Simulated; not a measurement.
**Structural relaxation of random wurtzite alloy of AlN and GaN (72 atoms)**

Aim: bring random wurtzite alloy of AlN and GaN (72 atoms) to a nearby minimum of the energy and see what moves.

Program: an electronic-structure code. Level of theory: Kohn-Sham DFT, PBEsol, PAW (set soft_2), plane waves. Results are calculated unless marked as measured.

### Step 1. The starting structure

The cell holds 72 atoms: 27 Ga, 36 N and 9 Al. Cell: a = 9.509 Å, b = 9.509 Å, c = 10.268 Å, α = 90.0°, β = 90.0°, γ = 120.0°. It derives from AlN (wurtzite) and GaN, repeated 3×3×2. Wurtzite AlN, 3 x 3 x 2 conventional cells, 27 of 36 Al sites given to Ga at random (x = 0.750), lattice by Vegard's rule (a = 3.17 Å, c = 5.134 Å); not relaxed, displaced by a Gaussian of 0.02 Å.

Structure file:

```xyz
72
Lattice="9.5094 0.0000 0.0000 -4.7547 8.2354 0.0000 0.0000 0.0000 10.2684" Properties=species:S:1:pos:R:3 pbc="T T T"
Ga    0.0067    0.0173    0.0108
N    -0.0149    1.8536    0.6291
Al   -0.0002    1.8296    2.5480
N     9.4713    0.0129    3.1806
Ga    0.0060    0.0132    5.1253
N    -0.0259    1.8483    5.7636
Al   -0.0129    1.8443    7.6732
N     0.0059    0.0386    8.3169
Ga    7.9039    2.7701    0.0045
N    -1.6292    4.5484    0.6272
Ga   -1.6031    4.5677    2.5519
N     7.9074    2.7552    3.1999
Ga   -1.5893    2.7814    5.0982
N    -1.5891    4.5688    5.7709
Al   -1.6094    4.5471    7.7006
N     7.9123    2.7585    8.3194
Ga    6.3123    5.4764   10.2414
N    -3.1663    7.3096    0.6079
Al   -3.1890    7.3239    2.6058
N     6.3191    5.4732    3.1856
Ga    6.2958    5.4677    5.1604
N    -3.1655    7.3186    5.7817
Ga   -3.1434    7.3303    7.6920
N    -3.1708    5.5203    8.2974
Al    3.2015    0.0086    0.0056
N     3.1929    1.8342    0.6192
Al    3.1681    1.8697    2.5486
N    -1.6046    8.2257    3.2108
Ga   -1.5727    8.2195    5.1550
N     3.1872    1.8066    5.7401
Ga    3.1788    1.8283    7.6915
N     3.1548    0.0002    8.3474
Ga    1.6205    2.7390   10.2623
N     1.5840    4.5974    0.6392
Al    1.5956    4.5487    2.5578
N     1.5786    2.7738    3.2223
Ga    1.6038    2.7637    5.1562
N     1.6042    4.6294    5.7560
Ga    1.6247    4.6081    7.7204
N     1.5955    2.7645    8.2957
Ga   -0.0346    5.4881   10.2568
N    -0.0010    7.3198    0.6751
Ga   -0.0135    7.2979    2.5678
N    -0.0142    5.4890    3.1871
Al   -0.0045    5.4812    5.1369
N    -0.0305    7.3149    5.7751
Ga    0.0066    7.3428    7.6892
N     0.0200    5.5151    8.3187
Ga    6.3587    0.0281    0.0183
N     6.3532    1.8542    0.5930
Ga    6.3536    1.8318    2.5502
N     1.6092    8.2202    3.2112
Ga    6.3329    0.0311    5.1609
N     6.2989    1.8596    5.7857
Ga    6.3915    1.8165    7.7370
N     6.3405    0.0287    8.3286
Ga    4.7472    2.7427   10.2506
N     4.7449    4.5765    0.6490
Al    4.7369    4.5583    2.5584
N     4.7679    2.7391    3.1794
Ga    4.7426    2.7394    5.1019
N     4.7586    4.5967    5.7679
Ga    4.7368    4.5696    7.6898
N     4.7450    2.7306    8.3414
Ga    3.1599    5.4888    0.0161
N     3.1727    7.3797    0.6229
Ga    3.1675    7.3004    2.5611
N     3.1886    5.4819    3.1902
Ga    3.1979    5.4431    5.1633
N     3.1953    7.3138    5.7213
Ga    3.1605    7.3266    7.6886
N     3.1512    5.4822    8.3271
```

Limits known from the start: The host structure and its lattice constant were typed by rule, without a check against the phase diagram. Sampling is at Γ alone, for a cell whose shortest periodic width is 8 Å.

### Step 2. Single point at the start

A single point comes first, to see the forces before anything moves.

Contents of input.yaml:

```yaml
crystal:
  lattice:
    - [9.5094, 0.0, 0.0]
    - [-4.7547, 8.23538, 0.0]
    - [0.0, 0.0, 10.2684]
  atoms:
    - { symbol: Ga, position: [0.00175, 0.0021, 0.00105] }
    - { symbol: "N", position: [0.11097, 0.22508, 0.06127] }
    - { symbol: Al, position: [0.11106, 0.22216, 0.24814] }
    - { symbol: "N", position: [0.99678, 0.00157, 0.30975] }
    [... 62 atom lines left out ...]
    - { symbol: Ga, position: [0.77633, 0.88647, 0.24942] }
    - { symbol: "N", position: [0.66814, 0.66565, 0.31068] }
    - { symbol: Ga, position: [0.66676, 0.66094, 0.50283] }
    - { symbol: "N", position: [0.78006, 0.88809, 0.55718] }
    - { symbol: Ga, position: [0.77718, 0.88965, 0.74876] }
    - { symbol: "N", position: [0.66422, 0.66569, 0.81094] }
kpoints:
  mp_grid: { grid: [1, 1, 1] }
hamiltonian:
  xc: pbesol
scf:
  occupations: { method: fixed }
output:
  forces: true
  stress: true
  populations: true
  dos:
    method: { smearing: { sigma: 0.1 } }
    de: 0.1
    projected: { site_lists: { Al: [Al], Ga: [Ga], "N": ["N"] } }
  eigenvalues: true
```

Command:

```console
$ dft run input.yaml --threads 4 --pin off --max-ram 8192MiB --backend cpu --events-out ev --progress --plain --runs-dir out
```

Numbers of over 12 decimals in the logs are rounded to 6 here.

Output:

```text
Engine: dft, aarch64-unknown-linux-gnu
Pseudopotentials: kind: paw
Pseudopotential: Ga, paw, valence charge 13, recommended cutoff 420 eV (normal), Ga.paw
Pseudopotential: N, paw, valence charge 5, recommended cutoff 420 eV (normal), N.paw
Pseudopotential: Al, paw, valence charge 3, recommended cutoff 420 eV (normal), Al.paw
[... 3 lines on functional and potentials left out ...]
Crystal: 72 atoms, lattice volume = 804.155 Å³
Basis set: ecut = 420 eV, 15743 PW (Γ), exchange–correlation on 128×128×144 points (8 copies of the dense FFT grid, shifted against one another)
Bands: 351, of which v1, the nominal top of the filled ones, is band 279 counted from 1 (278 counted from 0)
Symmetry: 1 space group operations
Space group: P1 (ITA 1), of the structure as read, at distance tolerance 9.3e-5 Å
k-points: 1
[... 10 lines on functional and potentials left out ...]
Initial density: superposition of atomic densities (neutral atoms: chi_scale 0, normalization atom), corrected by the library's trained network
Initial wavefunctions: pseudopotential atomic-orbital guess
Functional: x = pbesol(κ = 0.804, μ = 0.123457), c = pbesol(β = 0.046)
SCF iter   1: F=—  HF=-119464.025605 eV  |F-HF|=—  |Δ(HF+E_count)|=         —  Δρ=8.30e-3  dr2=4.51e-1  ethr=1.77e-3  ⟨swp⟩=5.0  Hψ=1102  notcnv=0  defer=68
preconditioner: auto → Resta (q_TF=auto, 2.567 Å⁻¹)  ε∞=4.7  [insulator: Δε(μ)=2.266 eV  Ē_g=16.028 eV  n_scr=224 (ndim 8)  ℏωp=30.9 eV  f_vac=0.000  ε∞_Penn≈4.7]
SCF iter   2: F=—  HF=-119463.899879 eV  |F-HF|=—  |Δ(HF+E_count)|=   1.26e-1  Δρ=2.12e-3  dr2=2.65e-2  ethr=8.08e-5  ⟨swp⟩=3.0  Hψ=685  notcnv=0  defer=69
SCF iter   3: F=—  HF=-119463.896542 eV  |F-HF|=—  |Δ(HF+E_count)|=   3.34e-3  Δρ=8.45e-4  dr2=4.94e-3  ethr=4.74e-6  ⟨swp⟩=2.0  Hψ=395  notcnv=0  defer=70
SCF iter   4: F=—  HF=-119463.896251 eV  |F-HF|=—  |Δ(HF+E_count)|=   2.91e-4  Δρ=2.86e-4  dr2=5.36e-4  ethr=8.86e-7  ⟨swp⟩=2.0  Hψ=530  notcnv=0  defer=70
SCF iter   5: F=—  HF=-119463.896056 eV  |F-HF|=—  |Δ(HF+E_count)|=   1.96e-4  Δρ=8.99e-5  dr2=6.88e-5  ethr=9.60e-8  ⟨swp⟩=2.0  Hψ=564  notcnv=0  defer=66
SCF iter   6: F=—  HF=-119463.896162 eV  |F-HF|=—  |Δ(HF+E_count)|=   1.07e-4  Δρ=3.26e-5  dr2=9.65e-6  ethr=1.23e-8  ⟨swp⟩=2.0  Hψ=612  notcnv=0  defer=66
SCF iter   7: F=—  HF=-119463.896160 eV  |F-HF|=—  |Δ(HF+E_count)|=   2.61e-6  Δρ=9.20e-6  dr2=6.55e-7  ethr=1.73e-9  ⟨swp⟩=2.0  Hψ=563  notcnv=0  defer=66
SCF iter   8: F=-119463.896160 eV  HF=-119463.896160 eV  |F-HF|=1.65e-8  |Δ(HF+E_count)|=   1.12e-7  Δρ=2.82e-6  dr2=6.81e-8  ethr=1.79e-11  ⟨swp⟩=14.0  Hψ=1700  notcnv=0
SCF 1 converged in 8 iterations: F = -119463.896160 eV  dr2 = 6.81e-8
  greatest PAW one-centre occupation: 0.995 electrons in one spin orbital (limit 2), on the Ga atom at site 10 (counted from 0), in its partial waves of l = 2
SCF converged after 8 iterations
Free energy (F): -119463.896160 eV
Harris-Foulkes:  -119463.896160 eV  (|F-HF|=1.65e-8)
Internal energy: -119463.896160 eV  (E = F + TS)
E sigma→0 (E₀):  -119463.896160 eV
Fermi energy:    9.088380 eV
--- Per-component energies (eV) ---
  E_band       = -145.555012
  E_kinetic    = 8105.873497
  E_local      = -61590.676158  (includes V_loc(G=0)·N_el)
  E_nonlocal   = 13341.632209
  E_hartree    = 28302.380248
  E_xc         = -4352.013347
  E_vxc        = -4579.920629  (∫ρ·V_xc dr)
  E_paw        = -61260.613555  (= ΣΔE_a)
  E_vpaw       = -12027.230580  (= ΣTr[D̂ρ^β])
  E_aug_tail   = 0.000809  (compensation charges beyond the density's cutoff)
  E_ewald      = -42034.964073
  E_core_change = 24.484210  (= ΣΔE_core)
  E_smearing   = -0.000000  (= −TS)
  E_closure    = 0.000000  (closes the sum)
  Σ components = -119463.896160   (vs F -119463.896160, Δ=0.00e0)
--- Forces (eV/Å), atoms counted from 1 ---
  atom   1  Ga     0.26496835    -0.02458482    -0.43461832
  atom   2  N      0.44413471     0.14380989     0.70710150
  atom   3  Al    -0.16443053     0.18095148     0.50398515
  atom   4  N      1.26688002     0.42981466    -0.46416627
  atom   5  Ga     0.01194542    -0.00176843     0.03580215
  atom   6  N      0.40438674     0.09454270     0.49855508
  atom   7  Al     0.25075685     0.03209080     0.47736114
  atom   8  N     -0.17348946     0.34556508    -0.22592451
  atom   9  Ga     0.53140219    -0.42446927    -0.39377785
  atom  10  N      0.38326120     0.69671812    -0.20841189
  atom  11  Ga    -0.01020440     0.34459559     0.33625126
  atom  12  N      0.96008194    -0.54709347    -0.79063877
  atom  13  Ga    -0.35416799    -0.52611232     0.57677650
  atom  14  N      0.56922984     0.62748076     0.45994489
[...]
atom  71  Ga     0.48880987     0.11046499    -0.08117499
  atom  72  N      0.85509720     0.61943529     0.37166556
  max |Σ_I F_I| component: 3.32e-5 eV/Å
--- Stress (GPa, compression-positive) ---
        0.716791       0.238340       0.168627
        0.238341       0.608194      -0.253693
        0.168625      -0.253705      -0.538913
  P = ⅓ Tr σ = 0.2620 GPa (2.620 kbar)
--- Band table (eV) ---
  k-point 0: bands = ["-6.8192", "-6.3779", "-6.2008", "-6.1750", [... 335 levels ...], "17.5997", "17.7072", "17.7436", "17.7624", "17.8111", "17.9282", "17.9756", "18.0304", "18.0544", "18.1355", "18.3794", "18.4563"]
--- Löwdin populations: 72 sites ---
  site symbol       q [e]
     0     Ga     12.2521
     1      N      5.8027
     2     Al      1.9054
[...]
71      N      5.7290
  spilling = 0.002880 (of n_electrons = 558.000000)
```

Run time: 12 s. Hardware: 4 threads of Arm Neoverse V2, shared host; peak memory 1.1 GiB; 45 s of CPU time.

The run gave:

```yaml
free_energy: -119463.8962 eV
free_energy_per_atom: -1659.2208 eV/atom
scf_cycles: 8
pressure: 0.262 GPa
r_m_s_force_component: 0.512 eV/Å
longest_force: 1.574 eV/Å
fermi_energy: 9.088 eV
spacing_of_highest_filled_and_lowest_empty_level: 2.318 eV
spilling_of_the_projection: 0.00288
```

The r.m.s. force component of 0.51 eV/Å and the pressure of 0.26 GPa set the starting point.

Length of the force by element:

| element | coordination | atoms | mean length of the force (eV/Å) | spread | least | most |
| --- | --- | --- | --- | --- | --- | --- |
| Al | all | 9 | 0.664 | 0.214 | 0.301 | 0.992 |
| Ga | all | 27 | 0.637 | 0.367 | 0.0378 | 1.57 |
| N | all | 36 | 0.980 | 0.295 | 0.375 | 1.43 |

### Step 3. Relaxation

The atoms are relaxed in the fixed cell, aiming at the force tolerance of the input.

input.yaml, the sections that differ from step 2:

```yaml
output:
  forces: true
relax:
  f_tol: 0.05
  max_steps: 200
# crystal, kpoints, hamiltonian, scf: as in step 2
```

Output:

```text
[...]
Crystal: 72 atoms, lattice volume = 804.155 Å³
Basis set: ecut = 420 eV, 15743 PW (Γ), exchange–correlation on 128×128×144 points (8 copies of the dense FFT grid, shifted against one another)
Bands: 351, of which v1, the nominal top of the filled ones, is band 279 counted from 1 (278 counted from 0)
Symmetry: 1 space group operations
[...]
k-points: 1
[...]
SCF iter   1: F=—  HF=-119464.022345 eV  |F-HF|=—  |Δ(HF+E_count)|=         —  Δρ=8.26e-3  dr2=4.47e-1  ethr=1.77e-3  ⟨swp⟩=5.0  Hψ=1007  notcnv=0  defer=69
[...]
SCF iter   6: F=-119463.896153 eV  HF=-119463.896162 eV  |F-HF|=9.93e-6  |Δ(HF+E_count)|=   5.39e-6  Δρ=3.44e-5  dr2=1.04e-5  ethr=1.12e-8  ⟨swp⟩=3.0  Hψ=913  notcnv=0
SCF 1 converged in 6 iterations: F = -119463.896153 eV  dr2 = 1.04e-5
[...]
relax step   1: F+E_penalty+E_count = -119463.89615254 eV  Δ(F+E_penalty+E_count) = +0.000e0 eV  max|allowed force component| = 1.333e0 eV/Å  Δτ_max = 0.0000 Å  (6 SCF iters, dr2 threshold 6.25e-5 eV, accepted)
[...]
relax step   2: F+E_penalty+E_count = -119464.90103800 eV  Δ(F+E_penalty+E_count) = -1.005e0 eV  max|allowed force component| = 7.010e-1 eV/Å  Δτ_max = 0.0539 Å  (6 SCF iters, dr2 threshold 1.00e-4 eV, accepted)
[...]
relax step   3: F+E_penalty+E_count = -119465.21350220 eV  Δ(F+E_penalty+E_count) = -3.125e-1 eV  max|allowed force component| = 2.574e-2 eV/Å  Δτ_max = 0.0365 Å  (6 SCF iters, dr2 threshold 3.07e-5 eV, accepted)
[...]
relax step   4: F+E_penalty+E_count = -119465.21350315 eV  Δ(F+E_penalty+E_count) = -9.470e-7 eV  max|allowed force component| = 2.568e-2 eV/Å  Δτ_max = 0.0000 Å  (4 SCF iters, accepted)
SCF converged after 4 iterations
Free energy (F): -119465.213503 eV
[...]
Internal energy: -119465.213503 eV  (E = F + TS)
E sigma→0 (E₀):  -119465.213503 eV
Fermi energy:    9.044671 eV
[...]
--- Forces (eV/Å), atoms counted from 1 ---
  atom   1  Ga     0.00785702     0.02310646     0.01646245
  atom   2  N     -0.02474591    -0.01048665    -0.01393882
  atom   3  Al    -0.00519094     0.00508800    -0.01024724
  atom   4  N     -0.01239264    -0.00633410     0.01089300
  atom   5  Ga     0.00564836     0.01012908    -0.00399668
  atom   6  N      0.00192857    -0.02494285     0.02275301
  atom   7  Al     0.00296879    -0.00923358    -0.00472376
  atom   8  N     -0.01097758     0.00303505    -0.00695619
  atom   9  Ga     0.01644110    -0.00868516    -0.00254169
  atom  10  N     -0.00863811    -0.00093075     0.00315327
  atom  11  Ga    -0.00072310    -0.01498221     0.00404537
  atom  12  N      0.01225916    -0.01021890     0.00016111
  atom  13  Ga     0.00796128    -0.00520964    -0.01148653
  atom  14  N      0.00149196     0.02567570     0.00572505
[...]
atom  71  Ga     0.00887579     0.00101178    -0.02020009
  atom  72  N     -0.00197521     0.00183100    -0.00091892
  max |Σ_I F_I| component: 1.77e-4 eV/Å
--- Relaxed structure (4 steps of the walk, 4 accepted, 0 SCFs on fresh bases) ---
  F+E_penalty+E_count = -119465.21350315 eV   max|allowed force component| = 2.568e-2 eV/Å
  atoms:
    - { symbol: Ga, position: [0.00189813, 0.00132289, 0.000730615] }
    - { symbol: N, position: [0.110997, 0.223108, 0.066205] }
    - { symbol: Al, position: [0.112543, 0.222966, 0.250913] }
    - { symbol: N, position: [1.005467, 0.0032113, 0.307660] }
[...]
- { symbol: N, position: [0.665921, 0.666626, 0.811592] }
```

Run time: 22 s. Hardware: 4 threads; peak memory 1.1 GiB.

Relaxation path:

| step | energy less that of the first step (eV) | largest force component (eV/Å) |
| --- | --- | --- |
| 1 | 0.0000 | 1.3326 |
| 2 | -1.0049 | 0.7010 |
| 3 | -1.3173 | 0.0257 |
| 4 | -1.3174 | 0.0257 |

The atoms that moved most (Å):

| atom | dx | dy | dz | length |
| --- | --- | --- | --- | --- |
| N36 | 0.005 | -0.026 | -0.080 | 0.084 |
| Ga69 | -0.036 | 0.048 | -0.054 | 0.081 |
| N4 | 0.075 | 0.014 | -0.021 | 0.079 |
| N42 | -0.035 | 0.019 | -0.065 | 0.076 |
| Ga21 | 0.053 | 0.027 | -0.039 | 0.071 |
| Ga39 | -0.052 | -0.036 | -0.031 | 0.071 |
| N28 | -0.016 | 0.034 | -0.059 | 0.070 |
| N48 | -0.055 | -0.042 | -0.009 | 0.070 |

The relaxation changed the energy by -18.3 meV/atom, and atoms moved by 0.048 Å r.m.s., 0.084 Å at most.

### Step 4. Structure statistics after relaxation

Bonds before and after, by the cutoffs listed below:

| pair | bonds before | bonds after | mean before (Å) | mean after (Å) | spread before (Å) | spread after (Å) |
| --- | --- | --- | --- | --- | --- | --- |
| N-Ga | 108 | 108 | 1.936 | 1.948 | 0.026 | 0.007 |
| N-Al | 36 | 36 | 1.937 | 1.901 | 0.025 | 0.006 |

Density 5.43 g/cm³, 11.17 Å³ an atom.

Pair distribution functions g(r), in bins of 0.2 Å:

| r (Å) | total | N-N | N-Ga | N-Al | Ga-Ga | Ga-Al | Al-Al |
| --- | --- | --- | --- | --- | --- | --- | --- |
| 1.80 | 0.53 | 0.00 | 0.00 | 4.21 | 0.00 | 0.00 | 0.00 |
| 2.00 | 4.24 | 0.00 | 9.45 | 5.60 | 0.00 | 0.00 | 0.00 |
| 2.20 | 0.00 | 0.00 | 0.00 | 0.00 | 0.00 | 0.00 | 0.00 |
| 2.40 | 0.00 | 0.00 | 0.00 | 0.00 | 0.00 | 0.00 | 0.00 |
| 2.60 | 0.00 | 0.00 | 0.00 | 0.00 | 0.00 | 0.00 | 0.00 |
| 2.80 | 0.00 | 0.00 | 0.00 | 0.00 | 0.00 | 0.00 | 0.00 |
| 3.00 | 0.33 | 1.30 | 0.00 | 0.00 | 0.00 | 0.00 | 0.00 |
| 3.20 | 5.44 | 9.36 | 0.87 | 0.88 | 10.60 | 10.85 | 10.30 |
| 3.40 | 0.00 | 0.00 | 0.00 | 0.00 | 0.00 | 0.00 | 0.00 |
| 3.60 | 0.78 | 0.00 | 1.51 | 1.68 | 0.00 | 0.00 | 0.00 |
| 3.80 | 2.12 | 0.00 | 4.28 | 4.12 | 0.00 | 0.00 | 0.00 |
| 4.00 | 0.00 | 0.00 | 0.00 | 0.00 | 0.00 | 0.00 | 0.00 |
| 4.20 | 0.00 | 0.00 | 0.00 | 0.00 | 0.00 | 0.00 | 0.00 |
| 4.40 | 1.84 | 1.99 | 1.21 | 1.88 | 2.60 | 2.71 | 2.38 |
| 4.60 | 0.81 | 0.68 | 1.43 | 0.77 | 0.04 | 0.06 | 0.00 |
| 4.80 | 1.35 | 0.00 | 2.71 | 2.63 | 0.00 | 0.00 | 0.00 |
| 5.00 | 0.40 | 0.17 | 0.65 | 0.73 | 0.10 | 0.05 | 0.00 |
| 5.20 | 0.28 | 0.50 | 0.00 | 0.00 | 0.56 | 0.65 | 0.60 |
| 5.40 | 2.08 | 3.71 | 0.00 | 0.00 | 4.39 | 5.20 | 3.42 |
| 5.60 | 0.58 | 1.61 | 0.00 | 0.00 | 0.75 | 0.69 | 0.26 |
| 5.80 | 1.18 | 0.00 | 2.37 | 2.36 | 0.00 | 0.00 | 0.00 |
| 6.00 | 1.76 | 2.83 | 0.63 | 0.68 | 2.99 | 2.75 | 3.48 |
| 6.20 | 0.12 | 0.22 | 0.14 | 0.10 | 0.00 | 0.00 | 0.00 |
| 6.40 | 1.28 | 1.21 | 1.28 | 1.27 | 1.38 | 1.18 | 1.77 |
| 6.60 | 1.82 | 0.00 | 3.64 | 3.64 | 0.00 | 0.00 | 0.00 |
| 6.80 | 0.29 | 0.00 | 0.57 | 0.57 | 0.00 | 0.00 | 0.00 |
| 7.00 | 1.26 | 1.59 | 0.67 | 0.75 | 2.05 | 2.15 | 1.90 |
| 7.20 | 0.42 | 0.54 | 0.57 | 0.49 | 0.05 | 0.05 | 0.00 |

Bonds by pair of elements; cutoffs follow the first minimum of g(r), held within bounds set by covalent radii, and pairs that aren't listed don't count as bonded:

| pair A-B | cutoff (Å) | bonds | mean length (Å) | spread (Å) | shortest (Å) | B about A | A about B |
| --- | --- | --- | --- | --- | --- | --- | --- |
| N-Ga | 2.38 | 108 | 1.95 | 0.007 | 1.94 | 3 | 4 |
| N-Al | 2.33 | 36 | 1.90 | 0.006 | 1.89 | 1 | 4 |

How many atoms have how many bonded neighbours:

| element | mean | 4 |
| --- | --- | --- |
| Al | 4 | 9 |
| Ga | 4 | 27 |
| N | 4 | 36 |

Bond angles (no mean is given where the spread exceeds 20°):

| angle | count | mean (°) | spread (°) |
| --- | --- | --- | --- |
| N-Ga-N | 162 | 110 | 1.1 |
| Ga-N-Ga | 121 | 109 | 1 |
| Al-N-Ga | 82 | 110 | 1.1 |
| N-Al-N | 54 | 110 | 1.5 |
| Al-N-Al | 13 | 112 | 0.9 |

Rings of the network by King's shortest-path rule, up to 12 atoms, one path for each pair of neighbours; H, halogens, alkali and alkaline-earth atoms are left out, and the last column divides by all other atoms, bonded or not:

| ring size (atoms) | rings | per network atom |
| --- | --- | --- |
| 6 | 142 | 1.97 |

First main peaks of g(r), for some of the pairs, lie near 3.16 Å (N-N), 1.94 Å (N-Ga), 1.90 Å (N-Al), 3.17 Å (Ga-Ga), 3.16 Å (Ga-Al) and 3.16 Å (Al-Al). Counting bonds as in the table, all Al atoms have 4, all Ga atoms have 4 and all N atoms have 4 bonded neighbours. The N-Ga-N angle averages 110° with a spread of 1.1°. All rings counted have 6 atoms.

(Continued in part 2 of 2.)

[Logs are printed without paths, hosts, clocks, repeated set-up lines and the standing remarks that a program may print on its own settings, such as how far it seeks lower states.]

[Hosts, paths, dates, database ids (printed as entryN), source tags and the programs' standing remarks are cut or masked in the printed files.]
